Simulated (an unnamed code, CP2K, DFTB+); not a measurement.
# Mg-Ca alloy (0001) slab (64 atoms), the built cell with every atom moved at random

The starting structure: Hcp Mg (a = 3.209 Å, c = 5.211 Å), (0001) slab of 2 repeat layers, 4 x 4 surface cells, 12 Å of vacuum; 26 atoms Ca at random; atoms within 3.13 Å of the bottom held; every coordinate displaced by a Gaussian of 0.05 Å. Then every atom was moved at random, 0.02 Å r.m.s. a Cartesian component.

Geometry: the built cell with every atom moved at random. Computed with CP2K 2026.2: GFN1-xTB tight binding (the program's own implementation), diagonalisation; levels smeared at 580 K; periodic xTB differs between programs; its forces lie 81 % r.m.s. from those of plane-wave PBE on this cell; Γ point.

Cell vectors (Å):

```
12.836 0.000 0.000
6.418 11.116 0.000
0.000 0.000 19.817
```

Positions (Å):

```
1 Ca 6.532 11.111 6.026
2 Mg 12.794 1.867 8.617
3 Ca 19.230 11.110 11.270
4 Mg 12.921 1.865 13.856
5 Ca 3.257 0.005 6.055
6 Ca 3.164 1.752 8.713
7 Mg 9.682 11.050 11.207
8 Mg 3.255 1.829 13.850
9 Ca 1.581 2.726 6.031
10 Mg 14.402 4.656 8.560
11 Ca 14.379 2.774 11.327
12 Mg 14.511 4.621 13.849
13 Ca 6.390 0.092 5.837
14 Mg 6.441 1.911 8.553
15 Mg 6.499 0.061 11.145
16 Mg 6.459 1.807 13.845
17 Ca 4.891 2.707 6.047
18 Mg 4.753 4.668 8.617
19 Ca 4.789 2.728 11.165
20 Ca 4.879 4.700 13.843
21 Mg 3.192 5.462 6.039
22 Mg 16.024 7.416 8.610
23 Ca 3.207 5.526 11.256
24 Mg 16.087 7.506 13.854
25 Mg 16.012 11.062 5.956
26 Mg 9.559 1.915 8.613
27 Ca 16.092 11.112 11.179
28 Ca 9.658 1.842 13.744
29 Mg 8.080 2.734 6.067
30 Mg 8.015 4.570 8.583
31 Ca 7.995 2.812 11.173
32 Ca 7.982 4.623 13.915
33 Mg 6.534 5.658 5.994
34 Mg 6.348 7.347 8.616
35 Ca 6.505 5.502 11.202
36 Mg 6.529 7.383 13.811
37 Mg 4.833 8.368 6.011
38 Mg 17.743 10.238 8.623
39 Mg 4.853 8.341 11.225
40 Ca 17.767 10.209 13.821
41 Ca 11.254 2.687 6.024
42 Mg 11.205 4.500 8.735
43 Ca 11.170 2.890 11.213
44 Ca 11.214 4.713 13.842
45 Mg 9.674 5.555 6.019
46 Mg 9.629 7.424 8.551
47 Mg 9.609 5.559 11.216
48 Ca 9.561 7.369 13.804
49 Mg 7.994 8.238 5.956
50 Mg 8.033 10.191 8.552
51 Mg 8.074 8.418 11.253
52 Mg 7.940 10.094 13.893
53 Mg 12.813 5.511 5.919
54 Ca 12.839 7.399 8.618
55 Ca 12.875 5.456 11.187
56 Mg 12.944 7.373 13.854
57 Ca 11.235 8.304 6.053
58 Ca 11.234 10.150 8.564
59 Mg 11.315 8.333 11.256
60 Mg 11.315 10.183 13.765
61 Mg 14.520 8.285 6.000
62 Mg 14.421 10.117 8.623
63 Mg 14.567 8.399 11.214
64 Ca 14.387 10.197 13.802
```

Predict the forces and charges.

Columns: atom, q, fx, fy, fz (forces in eV/Å, q the Mulliken charge in e).

```
1 0.44 -0.863 -0.833 -0.578
2 -0.50 0.197 -0.108 0.144
3 0.69 0.756 -0.258 -0.795
4 -0.64 -0.650 0.047 0.953
5 0.15 -0.397 -0.516 -1.690
6 0.56 -0.287 0.474 -0.056
7 -0.31 -0.274 0.129 -0.261
8 -0.33 0.260 -0.102 0.963
9 0.33 0.308 0.928 -0.723
10 -0.40 -0.136 -0.299 0.308
11 0.61 0.435 -0.521 -0.330
12 -0.52 0.003 0.331 1.205
13 0.34 1.053 -0.925 -0.884
14 -0.41 -0.256 -0.370 0.189
15 -0.33 -0.094 0.051 -0.281
16 -0.71 0.250 0.312 1.169
17 0.37 -0.085 1.550 -0.667
18 -0.36 -0.057 -0.288 0.254
19 0.60 0.185 -0.271 0.342
20 0.41 -0.629 -0.264 1.320
21 -0.28 0.123 -0.030 -1.202
22 -0.12 0.042 0.070 0.212
23 0.65 0.167 0.651 -0.454
24 -0.47 0.042 -0.049 1.179
25 -0.35 0.185 0.012 -1.066
26 -0.23 0.183 -0.236 0.095
27 0.61 -0.309 -0.415 -0.516
28 0.15 0.059 0.016 1.557
29 -0.33 0.034 0.103 -1.354
30 -0.12 0.029 0.158 0.143
31 0.59 -0.047 -0.366 -0.317
32 0.22 0.202 -0.144 1.407
33 -0.20 -0.367 -0.270 -1.140
34 -0.07 0.174 0.122 0.407
35 0.64 -0.197 0.957 -0.543
36 -0.59 -0.448 -0.221 1.573
37 -0.19 -0.062 -0.007 -1.076
38 -0.19 -0.078 0.008 -0.057
39 -0.31 0.123 -0.024 -0.102
40 0.43 -0.292 -0.587 1.285
41 0.54 -0.709 0.485 -0.303
42 -0.27 -0.045 0.430 -0.341
43 0.56 0.200 -0.510 -0.526
44 0.33 0.493 -0.078 1.350
45 -0.25 0.104 -0.120 -0.995
46 -0.20 -0.091 -0.044 0.147
47 -0.50 0.127 -0.164 0.416
48 0.53 0.261 1.003 0.421
49 -0.36 0.188 0.315 -1.063
50 -0.35 -0.030 -0.053 -0.054
51 -0.17 -0.043 0.151 -0.269
52 -0.32 0.443 0.114 1.053
53 -0.45 0.166 0.000 -1.241
54 0.72 0.331 -0.391 0.477
55 0.64 -0.094 1.109 -0.253
56 -0.44 -0.063 -0.022 1.001
57 0.42 0.083 -0.511 -1.518
58 0.63 0.310 0.092 1.126
59 -0.23 0.092 -0.012 -0.259
60 -0.24 -0.135 -0.042 0.949
61 -0.33 -0.276 -0.143 -1.190
62 -0.24 -0.144 0.126 0.030
63 -0.31 -0.309 -0.192 -0.177
64 0.50 -0.141 -0.357 0.608
```

Only the Γ point is sampled, in a cell whose shortest periodic width is 11 Å.

The r.m.s. force component is 0.580 eV/Å; the longest force, 1.81 eV/Å, acts on Ca5, a held atom.

Measured cost: 12 s on 1 thread of Intel Xeon Platinum 8488C (Sapphire Rapids), shared host (CP2K, single point, GFN1-xTB, Ca13Mg19, 64 atoms, k-mesh 1×1×1).

[Logs are printed without paths, hosts, clocks, repeated set-up lines and the standing remarks that a program may print on its own settings, such as how far it seeks lower states.]

[Hosts, paths, dates, database ids (printed as entryN), source tags and the programs' standing remarks are cut or masked in the printed files.]
